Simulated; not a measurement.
# Simulated STM of Cu(110)-(2x1)-S, longbridge site, part 3 of 3

Aim: Tersoff-Hamann images and vacuum spectra of Cu(110)-(2x1)-S, longbridge site.

Plane-wave DFT, PBE, built-in PAW (the session's first sound run).

So far, work function, upper face (eV): step 2 (relaxing the slab) 5.11; step 3 (band densities for the images) 5.13.

### 4. A changed input

Level of this step: plane-wave DFT, PBE, built-in PAW; Tersoff-Hamann images.

A run with a changed input: it repeats the earlier run that gave the images with kpoints.mp_grid.grid from [16, 12, 1] to [4, 3, 1]; its output block differs too.

Input file input.yaml:

```yaml
crystal:
  lattice:
    - [3.61, 0.0, 0.0]
    - [0.0, 5.1053109602, 0.0]
    - [0.0, 0.0, 23.7126537985]
  atoms:
    - { symbol: Cu, position: [0.0, 0.0, 0.3584584025] }
    - { symbol: Cu, position: [0.0, 0.5, 0.3584584025] }
    - { symbol: Cu, position: [0.5, 0.25, 0.4122831558] }
    - { symbol: Cu, position: [0.5, 0.75, 0.4122831558] }
    - { symbol: Cu, position: [0.0, 0.0, 0.4649278129] }
    - { symbol: Cu, position: [0.0, 0.5, 0.4669798812] }
    - { symbol: Cu, position: [0.5, 0.2510512076, 0.5211201426] }
    - { symbol: Cu, position: [0.5, 0.7489487924, 0.5211201426] }
    - { symbol: Cu, position: [0.0, 0.0, 0.5721224942] }
    - { symbol: Cu, position: [0.0, 0.5, 0.573185462] }
    - { symbol: S, position: [0.5, 0.0, 0.6200621437] }
kpoints:
  mp_grid: { grid: [4, 3, 1] }
hamiltonian:
  xc: pbe
scf:
  occupations: { method: fermi_dirac, width: 0.05 }
  convergence: { dr2_threshold: 1.0e-09 }
  n_extra_bands: 23
efield:
  axis: 3
  dipole_correction: true
  ramp_position: 0.97
  ramp_width: 0.06
output:
  band_densities: [{ e_range: [-1.0, 0] }, { e_range: [0, 1.0] }]
  write_potential: true
  write_density: true
  volumetric_format: npy
```

Started as:

```console
> dft run input.yaml --threads 4 --pin off --max-ram 6144MiB --backend cpu --events-out ev --progress --plain --runs-dir out
```

Numbers of over 12 decimals in the logs are rounded to 6 here.

Log:

```text
[...]
Crystal: 11 atoms, lattice volume = 437.028 Å³
Basis set: ecut = 420 eV, 8559 PW (Γ)
Bands: 121, of which v1, the nominal top of the filled ones, is band 98 counted from 1 (97 counted from 0)
Symmetry: 4 space group operations
[...]
k-points: 6 of 12
[...]
SCF iter   1: F=—  HF=-67150.955819 eV  |F-HF|=—  |Δ(HF+E_count)|=         —  Δρ=3.99e-3  dr2=1.42e-1  ethr=1.77e-3  p=-0.089 e·Å  D=-3.67e-2 V/Å  ΔV_dip=0.87 eV  dr2_dipole=1.02e-2  V_vac-E_F(+/−)=5.00/4.13 eV  ⟨swp⟩=8.3  Hψ=3188  notcnv=0  defer=50
[...]
SCF iter  17: F=-67150.964843 eV  HF=-67150.964843 eV  |F-HF|=4.96e-9  |Δ(HF+E_count)|=   4.67e-9  Δρ=1.86e-7  dr2=1.68e-10  ethr=1.00e-12  p=-0.092 e·Å  D=-3.83e-2 V/Å  ΔV_dip=0.91 eV  dr2_dipole=2.39e-13  V_vac-E_F(+/−)=5.15/4.24 eV  ⟨swp⟩=16.3  Hψ=3452  notcnv=0
SCF 1 converged in 17 iterations: F = -67150.964843 eV  dr2 = 1.68e-10
[...]
SCF converged after 17 iterations
Free energy (F): -67150.964843 eV
[...]
Internal energy: -67150.920489 eV  (E = F + TS)
E sigma→0 (E₀):  -67150.942666 eV
Entropy (-TS):   -0.044354 eV (-4.032 meV/atom)
Fermi energy:    1.631010 eV
Dipole field:    D = -0.038293 V/Å  (p = -0.092485 e·Å, saw-weighted, corrected)
Work function:   Φ+ = 5.1506 eV   Φ− = 4.2426 eV
[...]
--- Band table (eV; the first three rows and the last of 6) ---
  k-point 0: bands = [... 94 lower, 0.4691, 1.3421, 1.3816, 1.5918, 1.8672, 2.3109, 2.8491, 3.3334, ... 19 higher]
  k-point 1: bands = [... 94 lower, 0.2159, 0.3943, 0.7916, 1.5966, 1.9877, 3.0020, 3.8998, 5.3211, ... 19 higher]
  k-point 2: bands = [... 94 lower, 0.4356, 0.4480, 1.4910, 1.6754, 1.8097, 2.1632, 2.9215, 3.5782, ... 19 higher]
  k-point 5: bands = [... 94 lower, 0.4556, 0.6268, 0.7760, 1.1523, 1.3054, 1.9577, 2.1942, 3.1998, ... 19 higher]
--- Band densities, each state counted as filled ---
  window                                       electrons  max residual (eV)  cut levels
  e_range: [-1, 0]                              4.166667             2.6e-6           0
  e_range: [0, 1]                               3.333333             2.9e-5           0
```

The job ended after 29 s (4 threads of Arm Neoverse N1, shared host; peak memory 1.4 GiB; 1.9 min of CPU time).

```
                                  quantity  this run  earlier run  difference
            work function, upper face (eV)     5.151        5.130       0.021
            work function, lower face (eV)     4.243        4.243     -1.6e-4
             dipole along the normal (e·Å)  -0.09248     -0.09034     -0.0021
              decay constant at -1 V (Å⁻¹)     1.310        1.324      -0.013
corrugation at -1 V, setpoint from 3 Å (Å)    0.9731       0.9731      3.3e-5
              decay constant at +1 V (Å⁻¹)     1.198        1.168       0.030
corrugation at +1 V, setpoint from 3 Å (Å)     1.373        1.125        0.25
```

What moves beyond 0.01 in its unit (for the dipole 0.5 % and 5e-5 e·Å, for corrugations under 0.1 Å a tenth of their size): corrugation at +1 V, setpoint from 3 Å (+0.248 Å), dipole along the normal (-0.00214 e·Å), decay constant at +1 V (+0.0299 Å⁻¹), work function, upper face (+0.0209 eV) and decay constant at -1 V (-0.0134 Å⁻¹).

The change shows in the results, which are not taken further.

### 5. A changed input: basis.ecutwfc = "800 eV"

Another changed input: it repeats the earlier run that gave the images with basis.ecutwfc to 800 eV; its output block differs too.

input.yaml: that of step 4 with these lines changed.

```diff
@@ -18,3 +18,3 @@
 kpoints:
-  mp_grid: { grid: [4, 3, 1] }
+  mp_grid: { grid: [16, 12, 1] }
 hamiltonian:
@@ -35 +35,3 @@
   volumetric_format: npy
+basis:
+  ecutwfc: "800 eV"
```

Log:

```text
[...]
Crystal: 11 atoms, lattice volume = 437.028 Å³
Basis set: ecut = 800 eV, 22523 PW (Γ)
Bands: 121, of which v1, the nominal top of the filled ones, is band 98 counted from 1 (97 counted from 0)
Symmetry: 4 space group operations
[...]
k-points: 63 of 192
[...]
SCF iter   1: F=—  HF=-67151.104288 eV  |F-HF|=—  |Δ(HF+E_count)|=         —  Δρ=3.28e-3  dr2=6.64e-2  ethr=1.77e-3  p=-0.089 e·Å  D=-3.67e-2 V/Å  ΔV_dip=0.87 eV  dr2_dipole=3.21e-3  V_vac-E_F(+/−)=5.04/4.17 eV  ⟨swp⟩=8.0  Hψ=33321  notcnv=0  defer=577
[...]
SCF iter  13: F=-67151.118929 eV  HF=-67151.118929 eV  |F-HF|=1.31e-10  |Δ(HF+E_count)|=   2.11e-9  Δρ=5.62e-7  dr2=9.07e-10  ethr=1.00e-12  p=-0.090 e·Å  D=-3.74e-2 V/Å  ΔV_dip=0.89 eV  dr2_dipole=1.92e-11  V_vac-E_F(+/−)=5.13/4.24 eV  ⟨swp⟩=16.1  Hψ=35104  notcnv=0
SCF 1 converged in 13 iterations: F = -67151.118929 eV  dr2 = 9.07e-10
[...]
WARN: The input density's exchange-correlation potential varies sharply where the density is thin. Do not read a vacuum level from v_tot or v_xc, or from such a field of the output density. On a cell that repeats whose density bears no net charge and no dipole along the vacuum's axis use v_es (v_loc + v_h of the components); under efield.dipole_correction with no amplitude use v_es + v_field, which holds any external [...]
SCF converged after 13 iterations
the last check of whether an eigenvalue changes by more than its tolerance under the output density was not made (no_room)
Free energy (F): -67151.118929 eV
[...]
Internal energy: -67151.087112 eV  (E = F + TS)
E sigma→0 (E₀):  -67151.103020 eV
Entropy (-TS):   -0.031817 eV (-2.892 meV/atom)
Fermi energy:    1.625403 eV
Dipole field:    D = -0.037427 V/Å  (p = -0.090392 e·Å, saw-weighted, corrected)
Work function:   Φ+ = 5.1298 eV   Φ− = 4.2423 eV
[...]
--- Band table (eV; the first three rows and the last of 63) ---
  k-point 0: bands = [... 94 lower, 0.4886, 1.3708, 1.3809, 1.6440, 1.9228, 2.3390, 2.8991, 3.3383, ... 19 higher]
  k-point 1: bands = [... 94 lower, 0.5051, 1.0338, 1.3997, 1.5159, 2.1443, 2.3985, 2.9447, 3.6630, ... 19 higher]
  k-point 2: bands = [... 94 lower, 0.5246, 0.6076, 1.2138, 1.4701, 1.9793, 2.8420, 3.4934, 3.8324, ... 19 higher]
  k-point 62: bands = [... 94 lower, 0.4059, 0.7130, 0.9010, 1.0741, 1.3819, 1.8809, 2.4060, 3.0296, ... 19 higher]
--- Band densities, each state counted as filled ---
  window                                       electrons  max residual (eV)  cut levels
  e_range: [-1, 0]                              4.302083             3.2e-6           0
  e_range: [0, 1]                               3.552083             4.4e-4           0
```

The job ended after 11 min (4 threads; peak memory 5.3 GiB).

This step gave:

```yaml
energy_at_zero_smearing: -67151.1030 eV
work_function_lower_face: 4.242 eV
dipole_along_the_normal: -0.09039 e·Å
decay_constant_at_minus_1_v: 1.323 Å⁻¹
decay_constant_at_plus_1_v: 1.167 Å⁻¹
step_between_the_vacuum_levels: 0.8875 eV
```

Tip height over the top atom over a1 and a2. Constant current at the density 3.611e-05 e/Å^3, sample bias -1 V.

Values in Å, 12 rows by 16 columns, each cell a mean:
```
3.02 3.04 3.08 3.13 3.18 3.23 3.26 3.28 3.28 3.28 3.26 3.22 3.18 3.13 3.08 3.04
2.95 2.97 3.02 3.07 3.13 3.17 3.20 3.22 3.23 3.22 3.20 3.17 3.12 3.07 3.01 2.97
2.83 2.85 2.90 2.96 3.02 3.06 3.10 3.12 3.13 3.12 3.10 3.06 3.01 2.95 2.90 2.85
2.66 2.68 2.74 2.80 2.86 2.91 2.94 2.97 2.97 2.97 2.94 2.90 2.85 2.79 2.73 2.68
2.46 2.49 2.54 2.60 2.67 2.72 2.75 2.78 2.79 2.78 2.75 2.71 2.66 2.60 2.53 2.48
2.34 2.36 2.41 2.47 2.53 2.58 2.61 2.64 2.64 2.64 2.61 2.57 2.52 2.46 2.40 2.36
2.38 2.41 2.46 2.52 2.58 2.63 2.67 2.69 2.70 2.69 2.66 2.62 2.57 2.51 2.45 2.40
2.56 2.58 2.64 2.70 2.76 2.81 2.85 2.87 2.88 2.87 2.85 2.81 2.76 2.70 2.63 2.58
2.75 2.77 2.82 2.89 2.94 2.99 3.03 3.05 3.06 3.05 3.02 2.99 2.94 2.88 2.82 2.77
2.90 2.92 2.97 3.02 3.08 3.12 3.16 3.18 3.18 3.18 3.15 3.12 3.07 3.02 2.96 2.92
2.99 3.01 3.06 3.11 3.16 3.20 3.24 3.26 3.26 3.25 3.23 3.20 3.16 3.10 3.05 3.01
3.03 3.05 3.10 3.15 3.20 3.24 3.27 3.29 3.29 3.29 3.27 3.23 3.19 3.14 3.09 3.05
```
Columns: a1 from 0 to 0.944; rows upwards: a2 from 0 to 0.958.

Tip height over the top atom over a1 and a2. Constant current at the density 6.647e-05 e/Å^3, sample bias +1 V.

Values in Å, 12 rows by 16 columns, each cell a mean:
```
3.04 3.06 3.10 3.16 3.22 3.26 3.30 3.32 3.33 3.32 3.30 3.26 3.21 3.16 3.10 3.05
2.96 2.98 3.03 3.09 3.14 3.19 3.23 3.25 3.26 3.25 3.23 3.19 3.14 3.08 3.02 2.97
2.81 2.83 2.88 2.95 3.01 3.06 3.10 3.12 3.13 3.12 3.09 3.06 3.00 2.94 2.88 2.83
2.60 2.63 2.68 2.74 2.81 2.86 2.90 2.93 2.94 2.93 2.90 2.86 2.80 2.74 2.67 2.62
2.37 2.39 2.44 2.50 2.56 2.62 2.66 2.69 2.70 2.68 2.66 2.61 2.56 2.49 2.43 2.39
2.23 2.25 2.28 2.33 2.38 2.44 2.48 2.50 2.51 2.50 2.47 2.43 2.38 2.33 2.28 2.25
2.28 2.30 2.34 2.39 2.45 2.51 2.55 2.57 2.58 2.57 2.54 2.50 2.45 2.39 2.33 2.30
2.48 2.51 2.56 2.62 2.69 2.74 2.79 2.81 2.82 2.81 2.78 2.74 2.68 2.62 2.55 2.50
2.71 2.74 2.79 2.85 2.92 2.97 3.01 3.03 3.04 3.03 3.01 2.96 2.91 2.85 2.78 2.73
2.89 2.91 2.96 3.02 3.08 3.13 3.17 3.19 3.20 3.19 3.17 3.13 3.08 3.02 2.96 2.91
3.00 3.03 3.07 3.13 3.19 3.24 3.27 3.29 3.30 3.29 3.27 3.23 3.18 3.13 3.07 3.02
3.05 3.07 3.12 3.18 3.23 3.28 3.31 3.34 3.34 3.33 3.31 3.27 3.23 3.17 3.11 3.07
```
Columns: a1 from 0 to 0.944; rows upwards: a2 from 0 to 0.958.

```csv
quantity,this run,earlier run,difference
"work function, upper face (eV)",5.130,5.130,-8.5e-6
"work function, lower face (eV)",4.242,4.243,-4.9e-4
dipole along the normal (e·Å),-0.09039,-0.09034,-4.9e-5
decay constant at -1 V (Å⁻¹),1.323,1.324,-5.1e-4
"corrugation at -1 V, setpoint from 3 Å (Å)",0.9738,0.9731,7.3e-4
decay constant at +1 V (Å⁻¹),1.167,1.168,-5.5e-4
"corrugation at +1 V, setpoint from 3 Å (Å)",1.127,1.125,0.0014
```

Nothing in the table moves by 0.01 in its unit (for the dipole 0.5 % and 5e-5 e·Å). The run took 13 SCF cycles against 14.

### 6. What came out

| Property | Result |
| --- | --- |
| work function | 5.13 eV |
| filled states, sample bias -0.3 V, setpoint the mean density at 3 Å | corrugation 0.82 Å, highest over S |
| filled states, sample bias -0.3 V, setpoint the mean density at 5 Å | corrugation 0.29 Å, highest over S |
| filled states, sample bias -1 V, setpoint the mean density at 3 Å | corrugation 0.97 Å, highest over S |
| filled states, sample bias -1 V, setpoint the mean density at 5 Å | corrugation 0.43 Å, highest over S |
| filled states, sample bias -2 V, setpoint the mean density at 3 Å | corrugation 0.82 Å, highest over S |
| filled states, sample bias -2 V, setpoint the mean density at 5 Å | corrugation 0.41 Å, highest over S |
| empty states, sample bias +0.3 V, setpoint the mean density at 3 Å | corrugation 1.0 Å, highest over S |
| empty states, sample bias +0.3 V, setpoint the mean density at 5 Å | corrugation 0.35 Å, highest over S |
| empty states, sample bias +1 V, setpoint the mean density at 3 Å | corrugation 1.1 Å, highest over S |
| empty states, sample bias +1 V, setpoint the mean density at 5 Å | corrugation 0.42 Å, highest over S |
| empty states, sample bias +2 V, setpoint the mean density at 3 Å | corrugation 0.73 Å, highest over S |
| empty states, sample bias +2 V, setpoint the mean density at 5 Å | corrugation 0.31 Å, highest over S |

In words: The bright spots lie over S in the filled states and over S in the empty states, with corrugations from 0.29 to 1.1 Å. Between 3 and 5 Å the density falls as exp(−2κz) with κ from 1.08 to 1.37 Å⁻¹, so the current drops by a factor of 8.7 to 15 per ångström. The Tersoff-Hamann model takes an s-wave tip and leaves out forces between tip and sample. The in-plane cell was held at the value typed in, not relaxed.

[Logs are printed without paths, hosts, clocks, repeated set-up lines and the standing remarks that a program may print on its own settings, such as how far it seeks lower states.]

[Hosts, paths, dates, database ids (printed as entryN), source tags and the programs' standing remarks are cut or masked in the printed files.]
